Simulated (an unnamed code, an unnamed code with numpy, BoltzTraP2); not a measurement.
# CdF2 (invented, CdI2 type): band edges, effective masses and transport, part 4 of 4

Wanted: the gap, valleys, effective masses and constant-relaxation-time transport of CdF2 (invented, CdI2 type).

unnamed code; DFT PBE+D3(BJ)-ATM, scalar-relativistic, plane waves, PAW.

So far, gap on the ground-state mesh (eV): step 2 (a first look on a coarse mesh) 3.22; step 4 (relaxing the structure) 3.14; step 5 (tighter thresholds) 3.13; step 6 (bands over the whole zone) 3.13; step 7 (curvature at the band edges) 3.13. Also electron density-of-states mass at 300 K (m_e): step 8 (transport from the interpolated bands) 0.479.

## Step 9: The same bands in BoltzTraP2 (continued)

Resolved: 1.6 or more steps of the interpolation mesh to the thermal or Fermi wavevector, and some 400 points in the thermal shell; interpolated between the rows of .condtens and .halltens to the stated doping; y agrees with x. Transport, by row:

```csv
T (K),"doping (cm^-3, + holes)",mu - E_VBM (eV),S x (uV/K),S z (uV/K),sigma/tau x (1/(Ω m s)),sigma/tau z (1/(Ω m s)),kappa_e/tau x (W/(m K s)),kappa_e/tau z (W/(m K s)),"R_H xyz, B along z (cm³/C)",resolved by the mesh
300,-1.00e21,3.805,-17.8,-12.9,5.12e19,3.89e19,3.83e14,2.76e14,-0.00629,yes
300,-3.00e20,3.449,-36.2,-30,1.73e19,1.35e19,1.23e14,9.70e13,-0.0207,no
300,-1.00e20,3.283,-69.8,-62.2,6.02e18,4.73e18,4.06e13,3.26e13,-0.0626,no
300,-3.00e19,3.19,-129.5,-127.7,1.82e18,1.48e18,1.14e13,9.45e12,-0.212,no
300,-1.00e19,3.141,-208.6,-201.3,6.12e17,5.19e17,3.55e12,2.99e12,-0.635,no
300,-1.00e18,3.072,-399.2,-393.8,6.16e16,5.29e16,3.42e11,2.78e11,-6.34,no
300,1.00e18,0.1844,845.2,875.6,1.03e16,4.26e15,4.74e10,2.25e10,3.53,yes
300,1.00e19,0.1248,647,677.5,1.03e17,4.26e16,4.76e11,2.27e11,0.353,yes
300,3.00e19,0.0963,552.5,583.1,3.09e17,1.28e17,1.43e12,6.81e11,0.118,yes
300,1.00e20,0.0649,449.6,480.2,1.03e18,4.25e17,4.73e12,2.26e12,0.0353,yes
300,3.00e20,0.0357,357,387.6,3.04e18,1.27e18,1.39e13,6.63e12,0.0118,yes
300,1.00e21,0.002,259.5,289.9,9.70e18,4.16e18,4.38e13,2.08e13,0.00358,yes
550,-1.00e21,3.802,-29.1,-28.2,5.16e19,3.85e19,6.81e14,5.10e14,-0.00623,yes
550,-3.00e20,3.443,-59.8,-59.1,1.72e19,1.33e19,2.15e14,1.65e14,-0.0208,yes
550,-1.00e20,3.272,-114.1,-110.5,5.97e18,4.67e18,6.88e13,5.51e13,-0.0625,yes
550,-3.00e19,3.166,-196.1,-191.4,1.81e18,1.46e18,1.96e13,1.56e13,-0.211,yes
550,-1.00e19,3.098,-283.5,-277.9,6.05e17,4.94e17,6.34e12,5.10e12,-0.633,yes
550,-1.00e18,2.982,-478.4,-472.6,6.06e16,4.99e16,6.23e11,5.03e11,-6.33,yes
550,1.00e18,0.3975,913.8,938.8,7.12e15,3.58e15,4.14e10,2.36e10,4.16,yes
550,1.00e19,0.2883,715.6,740.7,7.12e16,3.58e16,4.19e11,2.40e11,0.416,yes
550,3.00e19,0.2362,621,646,2.14e17,1.07e17,1.26e12,7.19e11,0.139,yes
550,1.00e20,0.179,517.3,542.3,7.10e17,3.57e17,4.19e12,2.40e12,0.0416,yes
550,3.00e20,0.1264,422.9,447.8,2.12e18,1.07e18,1.25e13,7.18e12,0.0139,yes
550,1.00e21,0.0676,320.1,344.5,6.93e18,3.54e18,4.13e13,2.38e13,0.00418,yes
800,-1.00e21,3.797,-42.3,-40.6,5.14e19,3.83e19,9.67e14,7.21e14,-0.00624,yes
800,-3.00e20,3.434,-84.8,-83.7,1.70e19,1.32e19,2.98e14,2.28e14,-0.0208,yes
800,-1.00e20,3.254,-150.6,-148.1,5.89e18,4.60e18,9.45e13,7.45e13,-0.0625,yes
800,-3.00e19,3.13,-241.2,-237,1.79e18,1.42e18,2.73e13,2.17e13,-0.21,yes
800,-1.00e19,3.041,-331.6,-326.9,5.98e17,4.79e17,8.96e12,7.14e12,-0.63,yes
800,-1.00e18,2.877,-528,-523.1,5.99e16,4.82e16,8.87e11,7.08e11,-6.3,yes
800,1.00e18,0.6211,945,967.4,5.73e15,3.19e15,4.54e10,2.84e10,4.73,yes
800,1.00e19,0.4624,746.7,769.1,5.73e16,3.19e16,4.57e11,2.86e11,0.472,yes
800,3.00e19,0.3866,652,674.5,1.72e17,9.57e16,1.37e12,8.60e11,0.157,yes
800,1.00e20,0.3034,548.3,570.7,5.72e17,3.19e17,4.57e12,2.87e12,0.0473,yes
800,3.00e20,0.2272,453.7,476.1,1.71e18,9.55e17,1.37e13,8.61e12,0.0158,yes
800,1.00e21,0.1425,350.1,372.3,5.63e18,3.16e18,4.57e13,2.88e13,0.00476,yes
```

Where its mesh resolves the carriers it lies within 1 µV/K of the own sums, in the mean over directions.

## Step 10: Transport again, with the gap or the interpolation changed

Another number of star functions tests whether the interpolation has settled.

This step: DFT PBE+D3(BJ)-ATM, scalar-relativistic, plane waves, PAW (unnamed code with numpy post-processing).

This step gave:

* electron density-of-states mass at 300 K: 0.476 m_e, all valleys; rough where light

Mean of the diagonal. The Seebeck coefficient by n-type doping:

```csv
n-type doping (cm^-3),300 K (μV/K),600 K (μV/K),900 K (μV/K)
1.0e17,-597,-687,-740
1.0e18,-399,-489,-542
3.0e18,-306,-395,-448
1.0e19,-208,-293,-346
3.0e19,-,-205,-254
1.0e20,-65.8,-120,-162
3.0e20,-33.5,-65.1,-94.2
1.0e21,-14.5,-31.3,-46.7
```

Mean of the diagonal. Seebeck coefficient against p-type doping:

```
p-type doping (cm^-3)  300 K (μV/K)  600 K (μV/K)  900 K (μV/K)
               1.0e17          1054          1128          1160
               1.0e18           856           930           961
               3.0e18           761           835           866
               1.0e19           657           732           763
               3.0e19           563           637           668
               1.0e20           460           533           564
               3.0e20           367           439           470
               1.0e21           270           335           366
```

Settings: bands on 18×18×12 points, 920 star functions (2 a point), sums on 70×70×50; no shift of the gap.

For p-type 1e18 cm⁻³ at 900 K the Seebeck coefficient goes from 961 to 961 µV/K.

## Step 11: Outcome

```yaml
gap: 3.127 eV, indirect
valence_band_maximum: M
conduction_band_minimum: Γ
electron_masses_m: 0.44, 0.44, 0.549
hole_masses_m: 0.878, 3.42, 9.46
hole_valleys: 3
seebeck_coefficient_at_300_k_n_type_1e19_cm_minus3_x_y_z: -208, -208, -208 µV/K
seebeck_coefficient_at_300_k_p_type_1e19_cm_minus3_x_y_z: 647, 647, 678 µV/K
```

CdF2 (invented, CdI2 type) has an indirect gap of 3.13 eV at this level, from M to Γ, with conductivity masses of 0.47 mₑ (from the curvature) for electrons and 1.9 mₑ for holes. At 1e20 cm⁻³ and 300 K the power factor over τ is larger for holes, by a factor of 7.0; equal relaxation times are assumed, which favours heavy bands. BoltzTraP2 and the finer own interpolation differ by 0 µV/K in the median over 7 shared points, 1 at most. Between 1e17 and 1e18 cm⁻³ the Seebeck coefficient of holes falls by 198 µV/K, the (k/e) ln 10 = 198 µV/K a decade of a non-degenerate gas. At 300 K and 1e18 cm⁻³ the holes give a Lorenz number of 1.58e-8 V²/K², against 1.86e-8 for one parabolic band: bands that are flat along one direction or narrow against kT pull it down (1.49e-8 in two dimensions). Holes in wide-gap halides tend to trap themselves and hop, and such crystals are hard to dope, so the p-type rows are formal. Semilocal functionals usually give gaps that are too small, and light masses that are too light along with them. Spin–orbit coupling is left out, which can shift and split bands of the heavier elements. The structure was built on a prototype and is not known to exist; its stability against other structures was not tested. Heavy hole masses rest on level differences of a few meV, which the changing plane-wave count disturbs at this cutoff; they can be off by a quarter.

Wall times in the study that this comes from, which may hold more runs than are used here (CdF2, 3 atoms), all on 2 threads of Arm Neoverse V2, shared host:

| program | run | level | k-mesh | cutoff | dense mesh | runs | wall time |
| --- | --- | --- | --- | --- | --- | --- | --- |
| unnamed code | SCF | PBE+D3 | 6×6×4 | 420 eV | – | 1 | 0.77 s |
| unnamed code | cell relaxation | PBE+D3 | 9×9×4 | 420 eV | – | 1 | 14 s |
| unnamed code | cell relaxation | PBE+D3 | 9×9×6 | 420 eV | – | 2 | 9.8 to 10 s each |
| unnamed code | SCF, dense-mesh levels and bands, from a saved state | PBE+D3 | 9×9×6 | 420 eV | 18×18×12 | 1 | 8.6 s |
| unnamed code | SCF and states at listed k-points, from a saved state | PBE+D3 | 9×9×6 | 420 eV | – | 1 | 4.3 s |
| BoltzTraP2 | BoltzTraP2 interpolation and integration | PBE+D3 | – | – | 18×18×12 | 1 | 5.7 s |
| unnamed code | relaxation of atoms and states at listed k-points | PBE+D3 | 6×6×4 | 420 eV | – | 6 | 2.7 to 4.3 s each |
| unnamed code | SCF (altered settings) | PBE+D3 | 6×6×4 | 420 eV | – | 1 | 0.76 s |
| unnamed code | relaxation of atoms | PBE+D3 | 6×6×4 | 420 eV | – | 1 | 3.2 s |
| unnamed code | DFPT phonons | PBE+D3 | 9×9×6 | 420 eV | – | 1 | 53 s |
| unnamed code | SCF | – | 9×9×6 | 500 eV | – | 1 | 4.2 s |
| unnamed code | SCF, dense-mesh levels and bands, from a saved state | – | 9×9×6 | 500 eV | 18×18×12 | 1 | 16 s |
| unnamed code | SCF and states at listed k-points, from a saved state | – | 9×9×6 | 500 eV | – | 1 | 7.9 s |
| BoltzTraP2 | BoltzTraP2 interpolation and integration | – | – | – | 18×18×12 | 1 | 3.9 s |

[Launcher and loader lines and one remark on files are left out of these logs.]

[Logs are printed without paths, hosts, clocks, repeated set-up lines and the standing remarks that a program may print on its own settings, such as how far it seeks lower states.]

[Hosts, paths, dates, database ids (printed as entryN), source tags and the programs' standing remarks are cut or masked in the printed files.]
